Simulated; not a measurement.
# MoGe2N4 bilayer (AB) in a perpendicular field

Wanted: the out-of-plane response of the MoGe2N4 bilayer (AB). A positive field points along +c.

Calculated with an electronic-structure code; plane-wave DFT, PBE-D3(BJ), built-in PAW.

## 1. Set-up

The cell holds 14 atoms: 8 N, 4 Ge and 2 Mo. Cell: a = 3.020 Å, b = 3.020 Å, c = 65.818 Å, α = 90.0°, β = 90.0°, γ = 120.0°. Regions: layer 1: MoGe2N4, 7 atoms (4 N, 2 Ge and 1 Mo); layer 2: MoGe2N4, 7 atoms (4 N, 2 Ge and 1 Mo). Vacuum lies along c.

Coordinates:

```xyz
14
Lattice="3.0200 0.0000 0.0000 -1.5100 2.6154 0.0000 0.0000 0.0000 65.8182" Properties=species:S:1:pos:R:3
N     0.0000    0.0000   24.2000
Ge    0.0000    1.7436   24.7878
N     0.0000    1.7436   26.6278
Mo    0.0000    0.0000   27.7545
N     0.0000    1.7436   28.8813
Ge    0.0000    1.7436   30.7213
N     0.0000    0.0000   31.3091
N     0.0000    1.7436   34.5091
Ge    1.5100    0.8718   35.0969
N     1.5100    0.8718   36.9369
Mo    0.0000    1.7436   38.0636
N     1.5100    0.8718   39.1904
Ge    1.5100    0.8718   41.0304
N     0.0000    1.7436   41.6182
```

## 2. Relaxing the slab

The starting cell is a guess, so the in-plane lattice and the atoms are relaxed first, with the slab cut off from its images along the normal.

The input, input.yaml:

```yaml
crystal:
  lattice:
    - [3.02, 0.0, 0.0]
    - [-1.51, 2.6153967194, 0.0]
    - [0.0, 0.0, 65.8181933578]
  atoms:
    - { symbol: "N", position: [0.0, 0.0, 0.3676794935] }
    - { symbol: Ge, position: [0.3333333333, 0.6666666667, 0.3766096099] }
    - { symbol: "N", position: [0.3333333333, 0.6666666667, 0.4045654061] }
    - { symbol: Mo, position: [0.0, 0.0, 0.4216850528] }
    - { symbol: "N", position: [0.3333333333, 0.6666666667, 0.4388046994] }
    - { symbol: Ge, position: [0.3333333333, 0.6666666667, 0.4667604956] }
    - { symbol: "N", position: [0.0, 0.0, 0.475690612] }
    - { symbol: "N", position: [0.3333333333, 0.6666666667, 0.524309388] }
    - { symbol: Ge, position: [0.6666666667, 0.3333333333, 0.5332395044] }
    - { symbol: "N", position: [0.6666666667, 0.3333333333, 0.5611953006] }
    - { symbol: Mo, position: [0.3333333333, 0.6666666667, 0.5783149472] }
    - { symbol: "N", position: [0.6666666667, 0.3333333333, 0.5954345939] }
    - { symbol: Ge, position: [0.6666666667, 0.3333333333, 0.6233903901] }
    - { symbol: "N", position: [0.3333333333, 0.6666666667, 0.6323205065] }
  periodic: [true, true, false]
kpoints:
  mp_grid: { grid: [12, 12, 1] }
hamiltonian:
  xc: pbe
  dispersion: d3bj
scf:
  occupations: { method: fermi_dirac, width: 0.05 }
  convergence: { dr2_threshold: 1.0e-09 }
relax:
  f_tol: 0.004
  max_steps: 90
  cell: {}
output:
  write_potential: true
  write_density: true
  volumetric_format: npy
```

Launch:

```sh
> dft run input.yaml --threads 4 --pin off --max-ram 6144MiB --backend cpu --events-out ev --progress --plain --runs-dir out
```

Numbers of over 12 decimals in the logs are rounded to 6 here.

What it wrote:

```text
Warning: relax.cell: scf.convergence.dr2_threshold = 1e-9 eV is looser than the 1.86230309845e-10 eV advised for a relaxation that steers and ends on the stress (1e-10 eV for each atom of the cell: 14, times the square of relax.cell.stress_2d_tol = 0.05 N/m over 27.4 Å (the atoms' height at the walk's start and 5 Å past either face), 1.824e-2 GPa, over a crystal's default 0.05). What an SCF threshold leaves in a stress goes as its square root, and in the free energy as the threshold itself, and one threshold admits the most on a small cell: [figures from the program's tests cut] Set scf.convergence.dr2_threshold to 1.86230309845e-10 eV or tighter. [rest of the remark cut]
Engine: dft, aarch64-unknown-linux-gnu
Pseudopotentials: kind: paw
Pseudopotential: N, paw, valence charge 5, recommended cutoff 420 eV (normal), N.paw
Pseudopotential: Ge, paw, valence charge 14, recommended cutoff 420 eV (normal), Ge.paw
Pseudopotential: Mo, paw, valence charge 14, recommended cutoff 420 eV (normal), Mo.paw
Functional definition: PBE
  parameter kappa = 0.804
  parameter beta = 0.066725
  exchange = pbe_x(kappa = kappa, mu = beta*pi^2/3)
  correlation = pbe_c(beta = beta)
Crystal: 14 atoms, lattice volume = 519.865 Å³
Basis set: ecut = 420 eV, 9963 PW (Γ), exchange–correlation on 48×48×900 points (8 copies of the dense FFT grid, shifted against one another)
Bands: 76, of which v1, the nominal top of the filled ones, is band 62 counted from 1 (61 counted from 0)
Symmetry: 6 space group operations
Space group: P3m1 (ITA 156), of the structure as read, at distance tolerance 8.0e-5 Å
k-points: 19 of 144 (time reversal used)
Non-local potential: N, projectors of the file, l = 0: 2, l = 1: 2, l = 2: 1
Non-local potential: Ge, projectors of the file, l = 0: 2, l = 1: 2, l = 2: 3, l = 3: 1
Non-local potential: Mo, projectors of the file, l = 0: 3, l = 1: 2, l = 2: 2, l = 3: 1
PAW form: soft (Blöchl's): semilocal exchange-correlation on the pseudo side does not see the compensation charge
PAW one-centre angular grid: N, 110 points (default); XC on 64 Gauss nodes
PAW one-centre angular grid: Ge, 590 points (default); XC on 64 Gauss nodes
PAW one-centre angular grid: Mo, 590 points (default); XC on 64 Gauss nodes
Initial density: superposition of atomic densities (neutral atoms: chi_scale 0, normalization atom), corrected by the library's trained network
Initial wavefunctions: pseudopotential atomic-orbital guess
Functional: x = pbe(κ = 0.804, μ = 0.219515), c = pbe(β = 0.066725)
SCF iter   1: F=—  HF=-30169.764175 eV  |F-HF|=—  |Δ(HF+E_count)|=         —  Δρ=3.76e-3  dr2=8.31e-2  ethr=1.77e-3  ⟨swp⟩=11.8  Hψ=8863  notcnv=0  defer=33
preconditioner: auto → Resta (q_TF=auto, 2.149 Å⁻¹)  ε∞=1.9  [insulator: Δε(μ)=0.457 eV  Ē_g=17.965 eV  σ=0.050 eV  W_gap=0.98  n_scr=44 (ndim 8)  ℏωp=16.9 eV  f_vac=0.690  D(μ)=0.02/eV (n_scr^D=0)  ε∞_Penn≈1.9  vacuum switching on, ρ_ref=2.3e-2 e/Å³]
SCF iter   2: F=—  HF=-30169.769708 eV  |F-HF|=—  |Δ(HF+E_count)|=   5.53e-3  Δρ=2.65e-3  dr2=6.04e-2  ethr=6.70e-5  ⟨swp⟩=4.2  Hψ=4165  notcnv=0  defer=136
preconditioner: auto → LDOS  [insulator: Δε(μ)=0.439 eV  Ē_g=17.859 eV  σ=0.050 eV  W_gap=0.97  n_scr=44 (ndim 8)  ℏωp=16.9 eV  f_vac=0.690  D(μ)=0.04/eV (n_scr^D=2)  ε∞_Penn≈1.9  β→1.0]
SCF iter   3: F=—  HF=-30169.766006 eV  |F-HF|=—  |Δ(HF+E_count)|=   3.70e-3  Δρ=1.09e-3  dr2=1.67e-2  ethr=4.87e-5  ⟨swp⟩=2.7  Hψ=2166  notcnv=0  defer=136
SCF iter   4: F=—  HF=-30169.766496 eV  |F-HF|=—  |Δ(HF+E_count)|=   4.90e-4  Δρ=7.87e-4  dr2=1.19e-2  ethr=1.35e-5  ⟨swp⟩=3.2  Hψ=2628  notcnv=0  defer=136
SCF iter   5: F=—  HF=-30169.765166 eV  |F-HF|=—  |Δ(HF+E_count)|=   1.33e-3  Δρ=2.71e-4  dr2=7.10e-4  ethr=9.63e-6  ⟨swp⟩=2.6  Hψ=1864  notcnv=0  defer=138
SCF iter   6: F=—  HF=-30169.765166 eV  |F-HF|=—  |Δ(HF+E_count)|=   3.45e-7  Δρ=9.35e-5  dr2=6.35e-5  ethr=5.72e-7  ⟨swp⟩=3.2  Hψ=2709  notcnv=0  defer=134
SCF iter   7: F=—  HF=-30169.765178 eV  |F-HF|=—  |Δ(HF+E_count)|=   1.19e-5  Δρ=5.48e-5  dr2=3.28e-5  ethr=5.12e-8  ⟨swp⟩=3.6  Hψ=3249  notcnv=0  defer=134
SCF iter   8: F=—  HF=-30169.765177 eV  |F-HF|=—  |Δ(HF+E_count)|=   4.72e-7  Δρ=2.37e-5  dr2=4.21e-6  ethr=2.65e-8  ⟨swp⟩=2.8  Hψ=2021  notcnv=0  defer=134
SCF iter   9: F=—  HF=-30169.765281 eV  |F-HF|=—  |Δ(HF+E_count)|=   1.04e-4  Δρ=1.12e-5  dr2=2.99e-6  ethr=3.39e-9  ⟨swp⟩=3.5  Hψ=2754  notcnv=0  defer=134
SCF iter  10: F=—  HF=-30169.765281 eV  |F-HF|=—  |Δ(HF+E_count)|=   6.35e-8  Δρ=4.54e-6  dr2=7.61e-7  ethr=2.41e-9  ⟨swp⟩=2.6  Hψ=1703  notcnv=0  defer=134
SCF iter  11: F=—  HF=-30169.765281 eV  |F-HF|=—  |Δ(HF+E_count)|=   3.70e-8  Δρ=2.08e-6  dr2=2.82e-7  ethr=6.14e-10  ⟨swp⟩=3.2  Hψ=2713  notcnv=0  defer=134
SCF iter  12: F=—  HF=-30169.765281 eV  |F-HF|=—  |Δ(HF+E_count)|=   4.04e-8  Δρ=3.45e-6  dr2=1.21e-7  ethr=2.27e-10  ⟨swp⟩=3.2  Hψ=2790  notcnv=0  defer=134
SCF iter  13: F=—  HF=-30169.765281 eV  |F-HF|=—  |Δ(HF+E_count)|=   8.09e-9  Δρ=1.64e-6  dr2=2.76e-8  ethr=9.73e-11  ⟨swp⟩=3.1  Hψ=2526  notcnv=0  defer=134
SCF iter  14: F=—  HF=-30169.765281 eV  |F-HF|=—  |Δ(HF+E_count)|=   7.33e-9  Δρ=8.24e-7  dr2=4.59e-9  ethr=2.23e-11  ⟨swp⟩=2.8  Hψ=2680  notcnv=0  defer=134
SCF iter  15: F=—  HF=-30169.765281 eV  |F-HF|=—  |Δ(HF+E_count)|=   1.02e-8  Δρ=4.31e-7  dr2=1.29e-9  ethr=3.71e-12  ⟨swp⟩=3.3  Hψ=2578  notcnv=0  defer=134
SCF iter  16: F=-30169.765281 eV  HF=-30169.765281 eV  |F-HF|=1.05e-9  |Δ(HF+E_count)|=   1.77e-9  Δρ=2.01e-7  dr2=3.34e-10  ethr=1.00e-12  ⟨swp⟩=11.9  Hψ=10760  notcnv=0
SCF 1 converged in 16 iterations: F = -30169.765281 eV  dr2 = 3.34e-10
  greatest PAW one-centre occupation: 0.999 electrons in one spin orbital (limit 2), on the Ge atom at site 5 (counted from 0), in its partial waves of l = 2
relax step   1: F+E_penalty+E_count = -30169.76528086 eV  Δ(F+E_penalty+E_count) = +0.000e0 eV  max|allowed force component| = 1.469e0 eV/Å  Δτ_max = 0.0000 Å  P = +0.488 N/m  Ω = 519.865 Å³  fix = [c, alpha, beta]  reactions: c +0.000 N/m  (16 SCF iters, accepted)
Crystal: 14 atoms, lattice volume = 507.325 Å³
Basis set: ecut = 420 eV, 9639 PW (Γ), exchange–correlation on 48×48×900 points (8 copies of the dense FFT grid, shifted against one another)
Initial density: handed on by an earlier stage of this run
Initial wavefunctions: those handed on with the density
iter 1 solved again at ethr=7.05e-4 eV; its pass at ethr=3.10e-3 eV (dr2=8.74e-1 eV) is discarded
SCF iter   1: F=—  HF=-30170.484087 eV  |F-HF|=—  |Δ(HF+E_count)|=         —  Δρ=1.74e-2  dr2=8.77e-1  ethr=7.05e-4  ⟨swp⟩=3.9  Hψ=9273  notcnv=0  defer=11
[...]
relax step   5: F+E_penalty+E_count = -30170.32354611 eV  Δ(F+E_penalty+E_count) = -5.270e-5 eV  max|allowed force component| = 2.541e-2 eV/Å  Δτ_max = 0.0117 Å  P = -0.777 N/m  Ω = 512.628 Å³  energy of the carried Pulay correction = +6.590e-3 eV  fix = [c, alpha, beta]  reactions: c -0.000 N/m  (11 SCF iters, accepted)
[...]
relax step   6: F+E_penalty+E_count = -30170.32429098 eV  Δ(F+E_penalty+E_count) = -7.449e-4 eV  max|allowed force component| = 1.777e-3 eV/Å  Δτ_max = 0.0027 Å  P = -0.017 N/m  Ω = 512.071 Å³  energy of the carried Pulay correction = +7.102e-3 eV  fix = [c, alpha, beta]  reactions: c -0.000 N/m  (11 SCF iters, accepted)
[...]
relax step   7: F+E_penalty+E_count = -30170.31752285 eV  Δ(F+E_penalty+E_count) = +6.768e-3 eV  max|allowed force component| = 2.147e-3 eV/Å  Δτ_max = 0.0000 Å  P = -0.169 N/m  Ω = 512.071 Å³  fix = [c, alpha, beta]  reactions: c -0.000 N/m  stress off target by 1.69e-1 N/m on what of the cell is left free  SCF on the basis re-selected at this cell (its energy is not comparable with the rows above)  (7 SCF iters)
[...]
relax step   8: F+E_penalty+E_count = -30170.31766140 eV  Δ(F+E_penalty+E_count) = -1.386e-4 eV  max|allowed force component| = 4.614e-4 eV/Å  Δτ_max = 0.0010 Å  P = +0.000 N/m  Ω = 511.933 Å³  energy of the carried Pulay correction = +1.275e-4 eV  fix = [c, alpha, beta]  reactions: c +0.000 N/m  (8 SCF iters, accepted)
iter 1 solved again at ethr=1.61e-7 eV; its pass at ethr=3.10e-3 eV (dr2=2.00e-4 eV) is discarded
SCF iter   1: F=—  HF=-30170.317490 eV  |F-HF|=—  |Δ(HF+E_count)|=         —  Δρ=1.79e-6  dr2=1.08e-8  ethr=1.61e-7  ⟨swp⟩=7.1  Hψ=16541  notcnv=0
eigensolver tolerance schedule: the retry pair's looser diagonalisation over-reported the residual by 18420.04 of it (diagonalisation noise at 21.81 of the residual, at the tolerance the schedule requests for it); recorded, not acted on — ethr = c·dr2/N_el stays at c = 1.0e-1
SCF iter   2: F=—  HF=-30170.317531 eV  |F-HF|=—  |Δ(HF+E_count)|=   4.02e-5  Δρ=1.30e-6  dr2=1.55e-8  ethr=8.74e-12  ⟨swp⟩=6.9  Hψ=6794  notcnv=0
SCF iter   3: F=—  HF=-30170.317531 eV  |F-HF|=—  |Δ(HF+E_count)|=   1.98e-9  Δρ=7.14e-7  dr2=1.47e-9  ethr=8.74e-12  ⟨swp⟩=3.3  Hψ=2917  notcnv=0
SCF iter   4: F=—  HF=-30170.317531 eV  |F-HF|=—  |Δ(HF+E_count)|=  8.95e-10  Δρ=4.99e-7  dr2=1.54e-9  ethr=1.00e-12  ⟨swp⟩=19.6  Hψ=12929  notcnv=0
SCF iter   5: F=-30170.317531 eV  HF=-30170.317531 eV  |F-HF|=1.99e-9  |Δ(HF+E_count)|=  7.31e-10  Δρ=2.73e-7  dr2=8.91e-10  ethr=1.00e-12  ⟨swp⟩=9.4  Hψ=10665  notcnv=0
SCF 9 converged in 5 iterations: F = -30170.317531 eV  dr2 = 8.91e-10
relax step   9: F+E_penalty+E_count = -30170.31753053 eV  Δ(F+E_penalty+E_count) = +1.309e-4 eV  max|allowed force component| = 4.365e-4 eV/Å  Δτ_max = 0.0000 Å  P = -0.001 N/m  Ω = 511.933 Å³  fix = [c, alpha, beta]  reactions: c -0.000 N/m  stress off target by 1.42e-3 N/m on what of the cell is left free  SCF on the basis re-selected at this cell (its energy is not comparable with the rows above)  (5 SCF iters)
basis re-selected at this cell: Δ(F+E_penalty+E_count) = +1.309e-4 eV, ΔP = -0.002 N/m vs the last step (what re-selecting the basis moved, of the pressure what is left beyond the Pulay correction that the steps carried, after the strain that the cell walked since its last selection, with what the two solves' SCF thresholds leave and, on support functions, any second-order correction that the steps lacked; it is no m [...]
WARN: The output density's exchange-correlation potential varies sharply where the density is thin. Do not read a vacuum level from v_tot or v_xc, or from such a field of the output density. On a cell that repeats whose density bears no net charge and no dipole along the vacuum's axis use v_es (v_loc + v_h of the components); under efield.dipole_correction with no amplitude use v_es + v_field, which holds any externa [...]
SCF converged after 5 iterations
Free energy (F): -30170.317531 eV
Harris-Foulkes:  -30170.317531 eV  (|F-HF|=1.99e-9)
Internal energy: -30170.317529 eV  (E = F + TS)
E sigma→0 (E₀):  -30170.317530 eV
Entropy (-TS):   -0.000001 eV (-0.000 meV/atom)
Fermi energy:    -5.009261 eV
--- Per-component energies (eV) ---
  E_band       = -2880.635220
  E_kinetic    = 2375.456351
  E_local      = -1765326.329609  (includes V_loc(G=0)·N_el)
  E_nonlocal   = 2341.626833
  E_hartree    = 880386.608892
  E_xc         = -1149.481575
  E_vxc        = -1327.896316  (∫ρ·V_xc dr)
  E_paw        = -15514.681726  (= ΣΔE_a)
  E_vpaw       = -1716.690141  (= ΣTr[D̂ρ^β])
  E_aug_tail   = 0.002167  (compensation charges beyond the density's cutoff)
  E_ewald      = 866720.169797
  E_disp       = -3.688660  (pairwise vdW)
  E_smearing   = -0.000001  (= −TS)
  E_closure    = -0.000000  (closes the sum)
  Σ components = -30170.317531   (vs F -30170.317531, Δ=0.00e0)
--- Forces (eV/Å), atoms counted from 1 ---
  atom   1  N      0.00000000    -0.00000000    -0.00008646
  atom   2  Ge    -0.00000000     0.00000000     0.00042717
  atom   3  N      0.00000000    -0.00000000    -0.00032182
  atom   4  Mo     0.00000000    -0.00000000    -0.00024610
  atom   5  N      0.00000000    -0.00000000     0.00019962
  atom   6  Ge    -0.00000000     0.00000000     0.00007769
  atom   7  N      0.00000000    -0.00000000     0.00012939
  atom   8  N      0.00000000    -0.00000000    -0.00013394
  atom   9  Ge    -0.00000000     0.00000000    -0.00009547
  atom  10  N      0.00000000    -0.00000000    -0.00019122
  atom  11  Mo     0.00000000    -0.00000000     0.00026460
  atom  12  N      0.00000000    -0.00000000     0.00032931
  atom  13  Ge    -0.00000000     0.00000000    -0.00043644
  atom  14  N      0.00000000    -0.00000000     0.00008513
  max |Σ_I F_I| component: 1.46e-6 eV/Å
--- 2D stress c σ (N/m, compression-positive) ---
       -0.001419       0.000000      -0.000000
        0.000000      -0.001419       0.000000
       -0.000000       0.000000      -0.000000
  P = ½ c Tr σ = -0.0014 N/m
--- Band table (eV; the first three rows and the last of 19) ---
  k-point 0: bands = [... 58 lower, -7.7318, -7.2037, -5.8116, -5.5760, -3.4768, -3.3918, -3.3139, -3.1692, ... 10 higher]
  k-point 1: bands = [... 58 lower, -7.5112, -7.1429, -5.7381, -5.5808, -3.5924, -3.4500, -3.3455, -3.1846, ... 10 higher]
  k-point 2: bands = [... 58 lower, -7.5124, -7.2457, -6.0412, -5.9356, -3.6314, -3.4626, -3.3057, -3.1563, ... 10 higher]
  k-point 18: bands = [... 58 lower, -7.4433, -7.3393, -6.3107, -6.2066, -4.4970, -4.3919, -2.4587, -2.3409, ... 10 higher]
  the weakly bound empty levels are not read free of the cell's end (no_gap_told)
--- Relaxed structure (7 steps of the walk, 7 accepted, 2 SCFs on fresh bases) ---
  F+E_penalty+E_count = -30170.31753053 eV   max|allowed force component| = 4.365e-4 eV/Å   (the final SCF, on the basis selected at the relaxed cell)
  cell:  # Å, volume = 511.9325 Å³
    - [2.996871, 0, 0]
    - [-1.498436, 2.595366, 0]
    - [0, 0, 65.8181933578]
  atoms:
    - { symbol: N, position: [3.494036481795316e-17, -2.856352510362227e-18, 0.365423] }
    - { symbol: Ge, position: [0.333333, 0.666667, 0.375115] }
    - { symbol: N, position: [0.333333, 0.666667, 0.403607] }
    - { symbol: Mo, position: [4.348925877520872e-17, -4.1381137971779405e-19, 0.422052] }
    - { symbol: N, position: [0.333333, 0.666667, 0.440492] }
    - { symbol: Ge, position: [0.333333, 0.666667, 0.468964] }
    - { symbol: N, position: [5.1616990265715705e-17, 1.908397617569927e-18, 0.478551] }
    - { symbol: N, position: [0.333333, 0.666667, 0.521430] }
    - { symbol: Ge, position: [0.666667, 0.333333, 0.531042] }
    - { symbol: N, position: [0.666667, 0.333333, 0.559512] }
    - { symbol: Mo, position: [0.333333, 0.666667, 0.577951] }
    - { symbol: N, position: [0.666667, 0.333333, 0.596396] }
    - { symbol: Ge, position: [0.666667, 0.333333, 0.624887] }
    - { symbol: N, position: [0.333333, 0.666667, 0.634579] }
```

The job ended after 4.5 min (4 threads of Arm Neoverse V2, shared host; peak memory 1.6 GiB).

Relaxation path:

```csv
step,energy less that of the first step (eV),largest force component (eV/Å),volume (Å³)
1,0.0000,1.4692,519.86
2,-0.5215,0.7134,507.32
3,-0.5528,0.2809,510.77
4,-0.5582,0.1196,511.48
5,-0.5583,0.0254,512.63
6,-0.5590,0.0018,512.07
7*,-0.5522,0.0021,512.07
8,-0.5524,0.0005,511.93
9*,-0.5523,0.0004,511.93
```

Relaxation steps marked * repeat the geometry before them on a plane-wave basis chosen anew for their cell, so energy and pressure can jump there.

Forces are held to the 6 operations that the run works with; a distortion that breaks them can't arise in this run.

| cell as run | before | after | change |
| --- | --- | --- | --- |
| a (Å) | 3.020 | 2.997 | -0.8 % |
| b (Å) | 3.020 | 2.997 | -0.8 % |

The atoms that moved most (Å, along periodic axes as changes of fractional coordinates times the final cell, across vacuum about the mean position):

```csv
atom,dx,dy,dz,length
N8,0.000,0.000,-0.189,0.189
N7,0.000,0.000,0.188,0.188
N14,0.000,0.000,0.149,0.149
N1,0.000,0.000,-0.148,0.148
Ge6,0.000,0.000,0.145,0.145
Ge9,0.000,0.000,-0.145,0.145
N5,0.000,0.000,0.111,0.111
N10,0.000,0.000,-0.111,0.111
```

The relaxed structure:

```xyz
14
Lattice="2.9969 0.0000 0.0000 -1.4984 2.5954 0.0000 0.0000 0.0000 65.8182" Properties=species:S:1:pos:R:3
N     0.0000    0.0000   24.0515
Ge    0.0000    1.7302   24.6894
N     0.0000    1.7302   26.5647
Mo    0.0000    0.0000   27.7787
N     0.0000    1.7302   28.9924
Ge    0.0000    1.7302   30.8663
N     0.0000    0.0000   31.4973
N     0.0000    1.7302   34.3196
Ge    1.4984    0.8651   34.9522
N     1.4984    0.8651   36.8261
Mo    0.0000    1.7302   38.0397
N     1.4984    0.8651   39.2537
Ge    1.4984    0.8651   41.1289
N     0.0000    1.7302   41.7669
```

The lattice constant a goes from 3.020 to 2.997 Å.

(Continued in part 2 of 4.)

[Logs are printed without paths, hosts, clocks, repeated set-up lines and the standing remarks that a program may print on its own settings, such as how far it seeks lower states.]

[Hosts, paths, dates, database ids (printed as entryN), source tags and the programs' standing remarks are cut or masked in the printed files.]

[Maps of the electrostatic potential energy from the program leave out the sawtooth potential of an applied field or a dipole correction, so their vacuum need not be flat; planar profiles and work functions include it.]
